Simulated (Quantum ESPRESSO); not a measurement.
# 2H-MoSSe, 1 layer, stepped through biaxial strain, part 7 of 8

Wanted: a table for 2H-MoSSe, 1 layer against biaxial strain, and what can be fitted to it.

Quantum ESPRESSO 7.5; plane-wave DFT, PBE, GBRV ultrasoft pseudopotentials.

So far. Step 8 (Band structure, -4 %): Along this path the valence top lies at K and the conduction bottom between K and Γ. Step 9 (Relaxing the ions, -3 %): The relaxation lowers the energy by 7 meV an atom.

### 12. Relaxation with pw.x, 3 %

Level of this step: plane-wave DFT, PBE, GBRV ultrasoft pseudopotentials (Quantum ESPRESSO 7.5).

Contents of m7.relax.in:

```
&control
  prefix = 'm7.relax'
  outdir = './out'
  pseudo_dir = './pseudo'
  nstep = 40
  forc_conv_thr = 0.0003
  calculation = 'relax'
  tstress = .true.
/
&system
  ibrav = 0
  nat = 3
  ntyp = 3
  ecutwfc = 50
  ecutrho = 250
  occupations = 'smearing'
  smearing = 'fd'
  degauss = 0.002
/
&electrons
  conv_thr = 1e-09
  mixing_beta = 0.4
  electron_maxstep = 120
  mixing_mode = 'plain'
/
&ions
/
ATOMIC_SPECIES
  Se  78.9710  se_pbe_v1.uspp.F.UPF
  Mo  95.9500  mo_pbe_v1.uspp.F.UPF
  S   32.0600  s_pbe_v1.4.uspp.F.UPF
CELL_PARAMETERS angstrom
  3.34707138713000 0.00000000000000 0.00000000000000
  -1.67353569305000 2.89864884952000 0.00000000000000
  0.00000000000000 0.00000000000000 18.39307137800000
ATOMIC_POSITIONS crystal
  Se  0.333333333300 0.666666666700 0.412568617400
  Mo  0.000000000000 0.000000000000 0.505232674400
  S   0.333333333300 0.666666666700 0.588281965000
K_POINTS automatic
  12 12 1 0 0 0
```

The run is started by

```
$ OMP_NUM_THREADS=1 mpirun -n 4 pw.x -nk 4 -in m7.relax.in > m7.relax.out
```

The log of the run:

```text
[banner, memory and clock lines left out]
Program PWSCF v.7.5 starts
[...]
Message from routine setup:
[...]
number of electrons       =        26.00
     number of Kohn-Sham states=           17
     kinetic-energy cutoff     =      50.0000  Ry
     charge density cutoff     =     250.0000  Ry
[...]
number of k points=    19  Fermi-Dirac smearing, width (Ry)=  0.0020
[...]
Dense  grid:    80347 G-vectors     FFT dimensions: (  32,  32, 180)
[...]
negative rho (up, down):  2.359E-03 0.000E+00
     Starting wfcs are   21 randomized atomic wfcs
[...]
negative rho (up, down):  2.417E-03 0.000E+00
[...]
estimated scf accuracy    <       0.13134239 Ry
[...]
negative rho (up, down):  2.394E-03 0.000E+00
[...]
estimated scf accuracy    <       0.32062687 Ry
[...]
negative rho (up, down):  2.405E-03 0.000E+00
[...]
estimated scf accuracy    <       0.01513321 Ry
[...]
negative rho (up, down):  2.419E-03 0.000E+00
[...]
estimated scf accuracy    <       0.00847179 Ry
[...]
negative rho (up, down):  2.416E-03 0.000E+00
[...]
estimated scf accuracy    <       0.00073565 Ry
[...]
negative rho (up, down):  2.414E-03 0.000E+00
[...]
estimated scf accuracy    <       0.00004884 Ry
[...]
negative rho (up, down):  2.411E-03 0.000E+00
[...]
estimated scf accuracy    <       0.00000797 Ry
[...]
negative rho (up, down):  2.411E-03 0.000E+00
[...]
estimated scf accuracy    <       0.00000063 Ry
[...]
negative rho (up, down):  2.411E-03 0.000E+00
[...]
estimated scf accuracy    <       0.00000024 Ry
[...]
negative rho (up, down):  2.411E-03 0.000E+00
[...]
estimated scf accuracy    <          4.6E-09 Ry
[...]
negative rho (up, down):  2.411E-03 0.000E+00
[...]
estimated scf accuracy    <          1.6E-09 Ry
[...]
negative rho (up, down):  2.412E-03 0.000E+00
[...]
the Fermi energy is     0.1527 ev
!    total energy              =    -207.20573575 Ry
     estimated scf accuracy    <          1.1E-10 Ry
     smearing contrib. (-TS)   =      -0.00000000 Ry
     internal energy E=F+TS    =    -207.20573575 Ry
[...]
one-electron contribution =    -884.83495654 Ry
     hartree contribution      =     443.24981948 Ry
     xc contribution           =     -57.40117100 Ry
     ewald contribution        =     291.78057230 Ry
     convergence has been achieved in  12 iterations
     negative rho (up, down):  2.412E-03 0.000E+00
[...]
Total force =     0.028075     Total SCF correction =     0.000022
[...]
negative rho (up, down):  2.412E-03 0.000E+00
[...]
negative rho (up, down):  2.422E-03 0.000E+00
[...]
negative rho (up, down):  2.421E-03 0.000E+00
[...]
estimated scf accuracy    <       0.00003842 Ry
[...]
negative rho (up, down):  2.419E-03 0.000E+00
[...]
estimated scf accuracy    <       0.00008555 Ry
[...]
negative rho (up, down):  2.418E-03 0.000E+00
[...]
estimated scf accuracy    <       0.00000473 Ry
[...]
negative rho (up, down):  2.417E-03 0.000E+00
[...]
estimated scf accuracy    <       0.00000700 Ry
[...]
negative rho (up, down):  2.417E-03 0.000E+00
[...]
estimated scf accuracy    <       0.00000020 Ry
[...]
negative rho (up, down):  2.417E-03 0.000E+00
[...]
estimated scf accuracy    <       0.00000003 Ry
[...]
negative rho (up, down):  2.417E-03 0.000E+00
[...]
estimated scf accuracy    <          2.6E-09 Ry
[...]
negative rho (up, down):  2.417E-03 0.000E+00
[...]
the Fermi energy is     0.1398 ev
!    total energy              =    -207.20639785 Ry
     estimated scf accuracy    <          1.4E-10 Ry
     smearing contrib. (-TS)   =      -0.00000000 Ry
     internal energy E=F+TS    =    -207.20639785 Ry
[...]
one-electron contribution =    -887.27001239 Ry
     hartree contribution      =     444.46016096 Ry
     xc contribution           =     -57.41606596 Ry
     ewald contribution        =     293.01951954 Ry
     convergence has been achieved in   8 iterations
     negative rho (up, down):  2.417E-03 0.000E+00
[...]
Total force =     0.019048     Total SCF correction =     0.000038
[...]
negative rho (up, down):  2.417E-03 0.000E+00
[...]
negative rho (up, down):  2.429E-03 0.000E+00
[...]
negative rho (up, down):  2.427E-03 0.000E+00
[...]
estimated scf accuracy    <       0.00004538 Ry
[...]
negative rho (up, down):  2.425E-03 0.000E+00
[...]
estimated scf accuracy    <       0.00009790 Ry
[...]
negative rho (up, down):  2.423E-03 0.000E+00
[...]
estimated scf accuracy    <       0.00000526 Ry
[...]
negative rho (up, down):  2.422E-03 0.000E+00
[...]
estimated scf accuracy    <       0.00000803 Ry
[...]
negative rho (up, down):  2.422E-03 0.000E+00
[...]
estimated scf accuracy    <       0.00000026 Ry
[...]
negative rho (up, down):  2.422E-03 0.000E+00
[...]
estimated scf accuracy    <       0.00000005 Ry
[...]
negative rho (up, down):  2.422E-03 0.000E+00
[...]
estimated scf accuracy    <          2.3E-09 Ry
[...]
negative rho (up, down):  2.422E-03 0.000E+00
[...]
estimated scf accuracy    <          2.5E-10 Ry
[...]
negative rho (up, down):  2.422E-03 0.000E+00
[...]
estimated scf accuracy    <          8.7E-11 Ry
[...]
negative rho (up, down):  2.422E-03 0.000E+00
[...]
the Fermi energy is     0.1282 ev
!    total energy              =    -207.20682642 Ry
     estimated scf accuracy    <          3.8E-12 Ry
     smearing contrib. (-TS)   =      -0.00000000 Ry
     internal energy E=F+TS    =    -207.20682642 Ry
[...]
one-electron contribution =    -889.92190516 Ry
     hartree contribution      =     445.77787471 Ry
     xc contribution           =     -57.43247857 Ry
     ewald contribution        =     294.36968260 Ry
     convergence has been achieved in  10 iterations
     negative rho (up, down):  2.422E-03 0.000E+00
[...]
Total force =     0.008926     Total SCF correction =     0.000010
[...]
negative rho (up, down):  2.422E-03 0.000E+00
[...]
negative rho (up, down):  2.433E-03 0.000E+00
[...]
negative rho (up, down):  2.431E-03 0.000E+00
[...]
estimated scf accuracy    <       0.00003435 Ry
[...]
negative rho (up, down):  2.429E-03 0.000E+00
[...]
estimated scf accuracy    <       0.00006601 Ry
[...]
negative rho (up, down):  2.427E-03 0.000E+00
[...]
estimated scf accuracy    <       0.00000411 Ry
[...]
negative rho (up, down):  2.427E-03 0.000E+00
[...]
estimated scf accuracy    <       0.00000605 Ry
[...]
negative rho (up, down):  2.426E-03 0.000E+00
[...]
estimated scf accuracy    <       0.00000018 Ry
[...]
negative rho (up, down):  2.426E-03 0.000E+00
[...]
estimated scf accuracy    <       0.00000002 Ry
[...]
negative rho (up, down):  2.426E-03 0.000E+00
[...]
estimated scf accuracy    <          1.5E-09 Ry
[...]
negative rho (up, down):  2.426E-03 0.000E+00
[...]
estimated scf accuracy    <          8.5E-11 Ry
[...]
negative rho (up, down):  2.426E-03 0.000E+00
[...]
estimated scf accuracy    <          1.0E-10 Ry
[...]
negative rho (up, down):  2.426E-03 0.000E+00
[...]
the Fermi energy is     0.1219 ev
!    total energy              =    -207.20694386 Ry
     estimated scf accuracy    <          1.1E-12 Ry
     smearing contrib. (-TS)   =      -0.00000000 Ry
     internal energy E=F+TS    =    -207.20694386 Ry
[...]
one-electron contribution =    -892.26038931 Ry
     hartree contribution      =     446.93971497 Ry
     xc contribution           =     -57.44712869 Ry
     ewald contribution        =     295.56085916 Ry
     convergence has been achieved in  10 iterations
     negative rho (up, down):  2.426E-03 0.000E+00
[...]
Total force =     0.000260     Total SCF correction =     0.000004
[...]
negative rho (up, down):  2.426E-03 0.000E+00
[...]
negative rho (up, down):  2.426E-03 0.000E+00
[...]
negative rho (up, down):  2.426E-03 0.000E+00
[...]
estimated scf accuracy    <       0.00000003 Ry
[...]
negative rho (up, down):  2.426E-03 0.000E+00
[...]
estimated scf accuracy    <       0.00000006 Ry
[...]
negative rho (up, down):  2.426E-03 0.000E+00
[...]
estimated scf accuracy    <          3.2E-09 Ry
[...]
negative rho (up, down):  2.426E-03 0.000E+00
[...]
estimated scf accuracy    <          5.1E-09 Ry
[...]
negative rho (up, down):  2.426E-03 0.000E+00
[...]
estimated scf accuracy    <          1.5E-10 Ry
[...]
negative rho (up, down):  2.426E-03 0.000E+00
[...]
estimated scf accuracy    <          2.4E-11 Ry
[...]
negative rho (up, down):  2.426E-03 0.000E+00
[...]
the Fermi energy is     0.1214 ev
!    total energy              =    -207.20694396 Ry
     estimated scf accuracy    <          1.1E-12 Ry
     smearing contrib. (-TS)   =      -0.00000000 Ry
     internal energy E=F+TS    =    -207.20694396 Ry
[...]
one-electron contribution =    -892.19433622 Ry
     hartree contribution      =     446.90689909 Ry
     xc contribution           =     -57.44671253 Ry
     ewald contribution        =     295.52720570 Ry
     convergence has been achieved in   7 iterations
     negative rho (up, down):  2.426E-03 0.000E+00
[...]
Total force =     0.000005     Total SCF correction =     0.000003
[...]
negative rho (up, down):  2.426E-03 0.000E+00
[...]
```

Run time: 66 s. Hardware: 4 MPI ranks of Arm Neoverse V2, shared host; peak memory 0.65 GiB.

Step by step:

| step | energy less that of the first step (eV) | largest force (eV/Å) |
| --- | --- | --- |
| 1 | 0.0000 | 0.5122 |
| 2 | -0.0090 | 0.3509 |
| 3 | -0.0148 | 0.1654 |
| 4 | -0.0164 | 0.0049 |
| 5 | -0.0164 | 0.0001 |

The atoms that moved most (Å):

| atom | dx | dy | dz | length |
| --- | --- | --- | --- | --- |
| Se1 | 0.000 | 0.000 | 0.032 | 0.032 |
| S3 | 0.000 | 0.000 | -0.031 | 0.031 |

Final coordinates:

```
CELL_PARAMETERS angstrom
3.34707 0.00000 0.00000
-1.67354 2.89865 0.00000
0.00000 0.00000 18.39307
ATOMIC_POSITIONS crystal
Se 0.33333 0.66667 0.41431
Mo 0.00000 0.00000 0.50519
S 0.33333 0.66667 0.58658
```

The relaxation lowers the energy by 5 meV an atom.

Read from the output:

| Property | Result |
| --- | --- |
| free energy | -2819.1941 eV |
| Fermi energy | 0.1214 eV |

### 13. Self-consistent run, 3 %

Contents of m7.scf.in:

```
&control
  prefix = 'm7.scf'
  outdir = './out'
  pseudo_dir = './pseudo'
  calculation = 'scf'
  tprnfor = .true.
  tefield = .true.
  dipfield = .true.
/
&system
  ibrav = 0
  nat = 3
  ntyp = 3
  ecutwfc = 40
  ecutrho = 200
  occupations = 'smearing'
  smearing = 'fd'
  degauss = 0.002
  edir = 3
  emaxpos = 0.97
  eopreg = 0.04
  eamp = 0.0
  nbnd = 17
/
&electrons
  conv_thr = 1e-09
  mixing_beta = 0.4
  electron_maxstep = 120
  mixing_mode = 'plain'
/
ATOMIC_SPECIES
  Se  78.9710  se_pbe_v1.uspp.F.UPF
  Mo  95.9500  mo_pbe_v1.uspp.F.UPF
  S   32.0600  s_pbe_v1.4.uspp.F.UPF
CELL_PARAMETERS angstrom
  3.34707138713000 0.00000000000000 0.00000000000000
  -1.67353569305000 2.89864884952000 0.00000000000000
  0.00000000000000 0.00000000000000 18.39307137800000
ATOMIC_POSITIONS crystal
  Se  0.333333333300 0.666666666700 0.414314297600
  Mo  0.000000000000 0.000000000000 0.505193405500
  S   0.333333333300 0.666666666700 0.586575553700
K_POINTS automatic
  12 12 1 0 0 0
```

The run is started by

```
$ OMP_NUM_THREADS=1 mpirun -n 4 pw.x -nk 4 -in m7.scf.in > m7.scf.out
```

The log of the run:

```text
[banner, memory and clock lines left out]
Program PWSCF v.7.5 starts
[...]
number of electrons       =        26.00
     number of Kohn-Sham states=           17
     kinetic-energy cutoff     =      40.0000  Ry
     charge density cutoff     =     200.0000  Ry
[...]
number of k points=    74  Fermi-Dirac smearing, width (Ry)=  0.0020
[...]
Dense  grid:    57595 G-vectors     FFT dimensions: (  30,  30, 160)
[...]
negative rho (up, down):  2.547E-03 0.000E+00
[...]
Starting wfcs are   21 randomized atomic wfcs
[...]
negative rho (up, down):  2.614E-03 0.000E+00
[...]
estimated scf accuracy    <       0.13909878 Ry
[...]
negative rho (up, down):  2.603E-03 0.000E+00
[...]
estimated scf accuracy    <       0.55983920 Ry
[...]
negative rho (up, down):  2.606E-03 0.000E+00
[...]
estimated scf accuracy    <       0.03133821 Ry
[...]
negative rho (up, down):  2.624E-03 0.000E+00
[...]
estimated scf accuracy    <       0.01512712 Ry
[...]
negative rho (up, down):  2.630E-03 0.000E+00
[...]
estimated scf accuracy    <       0.00065728 Ry
[...]
negative rho (up, down):  2.624E-03 0.000E+00
[...]
estimated scf accuracy    <       0.00007951 Ry
[...]
negative rho (up, down):  2.622E-03 0.000E+00
[...]
estimated scf accuracy    <       0.00001688 Ry
[...]
negative rho (up, down):  2.621E-03 0.000E+00
[...]
estimated scf accuracy    <       0.00000028 Ry
[...]
negative rho (up, down):  2.621E-03 0.000E+00
[...]
estimated scf accuracy    <       0.00000007 Ry
[...]
negative rho (up, down):  2.621E-03 0.000E+00
[...]
Total length         33.3676 bohr
[...]
estimated scf accuracy    <          5.4E-09 Ry
[...]
negative rho (up, down):  2.622E-03 0.000E+00
[...]
Computed dipole along edir(3) :
        Dipole               -0.0740 Ry au,         -0.1880 Debye
        Dipole field         -0.0008 Ry au,
        Potential amp.        0.0515 Ry
        Total length         33.3676 bohr
[...]
the Fermi energy is     0.1261 ev
!    total energy              =    -207.20587223 Ry
     estimated scf accuracy    <          6.0E-10 Ry
     smearing contrib. (-TS)   =      -0.00000000 Ry
     internal energy E=F+TS    =    -207.20587223 Ry
[...]
one-electron contribution =    -892.18414458 Ry
     hartree contribution      =     446.89804622 Ry
     xc contribution           =     -57.44703662 Ry
     ewald contribution        =     295.52720563 Ry
     electric field correction =       0.00005712 Ry
     convergence has been achieved in  11 iterations
     negative rho (up, down):  2.622E-03 0.000E+00
[...]
Total force =     0.000240     Total SCF correction =     0.000097
[...]
```

Wall time 28 s (4 MPI ranks); peak memory 0.5 GiB.

Numbers from this step:

* free energy: -2819.1795 eV
* Fermi energy: 0.1261 eV
* dipole along the normal: -0.03914 e·Å
* valence top, on the run's zero: -0.3446 eV
* conduction bottom, on the run's zero: 0.6083 eV
* gap by band count: 0.9530 eV

### 14. Self-consistent run, 3 %

Level of this step: plane-wave DFT, PBE, PseudoDojo fully relativistic norm-conserving pseudopotentials (Quantum ESPRESSO 7.5).

Contents of m7.soc.in:

```
&control
  prefix = 'm7.soc'
  outdir = './out'
  pseudo_dir = './pseudo'
  calculation = 'scf'
  tprnfor = .true.
/
&system
  ibrav = 0
  nat = 3
  ntyp = 3
  ecutwfc = 78
  ecutrho = 312
  occupations = 'smearing'
  smearing = 'fd'
  degauss = 0.002
  noncolin = .true.
  lspinorb = .true.
  nbnd = 42
/
&electrons
  conv_thr = 1e-07
  mixing_beta = 0.4
  electron_maxstep = 120
  mixing_mode = 'plain'
/
ATOMIC_SPECIES
  Se  78.9710  Se.dojo-fr-pbe-0.4-standard.upf
  Mo  95.9500  Mo.dojo-fr-pbe-0.4-standard.upf
  S   32.0600  S.dojo-fr-pbe-0.4-standard.upf
CELL_PARAMETERS angstrom
  3.34707138713000 0.00000000000000 0.00000000000000
  -1.67353569305000 2.89864884952000 0.00000000000000
  0.00000000000000 0.00000000000000 18.39307137800000
ATOMIC_POSITIONS crystal
  Se  0.333333333300 0.666666666700 0.414314297600
  Mo  0.000000000000 0.000000000000 0.505193405500
  S   0.333333333300 0.666666666700 0.586575553700
K_POINTS automatic
  6 6 1 0 0 0
```

The run is started by

```
$ OMP_NUM_THREADS=1 mpirun -n 4 pw.x -nk 2 -in m7.soc.in > m7.soc.out
```

The log of the run:

```text
[banner, memory and clock lines left out]
Program PWSCF v.7.5 starts
[...]
Message from routine setup:
[...]
number of electrons       =        36.00
     number of Kohn-Sham states=           42
     kinetic-energy cutoff     =      78.0000  Ry
     charge density cutoff     =     312.0000  Ry
[...]
number of k points=     7  Fermi-Dirac smearing, width (Ry)=  0.0020
[...]
Dense  grid:   112065 G-vectors     FFT dimensions: (  36,  36, 200)
[...]
negative rho (up, down):  2.879E-05 0.000E+00
     Starting wfcs are   46 randomized atomic wfcs
[...]
negative rho (up, down):  2.068E-07 0.000E+00
[...]
estimated scf accuracy    <       0.46218894 Ry
[...]
negative rho (up, down):  1.246E-07 0.000E+00
[...]
estimated scf accuracy    <       1.13606368 Ry
[...]
estimated scf accuracy    <       0.01603452 Ry
[...]
estimated scf accuracy    <       0.00942755 Ry
[...]
estimated scf accuracy    <       0.00075564 Ry
[...]
estimated scf accuracy    <       0.00169067 Ry
[...]
estimated scf accuracy    <       0.00053748 Ry
[...]
estimated scf accuracy    <       0.00004695 Ry
[...]
estimated scf accuracy    <       0.00000456 Ry
[...]
estimated scf accuracy    <       0.00000035 Ry
[...]
the Fermi energy is     0.5154 ev
!    total energy              =    -405.21325752 Ry
     estimated scf accuracy    <       0.00000001 Ry
     smearing contrib. (-TS)   =      -0.00000000 Ry
     internal energy E=F+TS    =    -405.21325752 Ry
[...]
one-electron contribution =   -1741.86490253 Ry
     hartree contribution      =     868.51335261 Ry
     xc contribution           =     -75.32251159 Ry
     ewald contribution        =     543.46080399 Ry
     convergence has been achieved in  11 iterations
[...]
Total force =     0.002433     Total SCF correction =     0.000379
[...]
```

The job ended after 43 s (4 MPI ranks; peak memory 0.9 GiB; 2.8 min of CPU time).

Read from the output:

- free energy: -5513.2072 eV
- Fermi energy: 0.5154 eV
- valence top, on the run's zero: 0.05013 eV
- conduction bottom, on the run's zero: 0.9951 eV
- gap by band count: 0.9449 eV

(Continued in part 8 of 8.)

[Logs are printed without paths, hosts, clocks, repeated set-up lines and the standing remarks that a program may print on its own settings, such as how far it seeks lower states.]

[Hosts, paths, dates, database ids (printed as entryN), source tags and the programs' standing remarks are cut or masked in the printed files.]

[Maps of the electrostatic potential energy from the unnamed code leave out the sawtooth potential of an applied field or a dipole correction, so their vacuum need not be flat; planar profiles and work functions include it.]
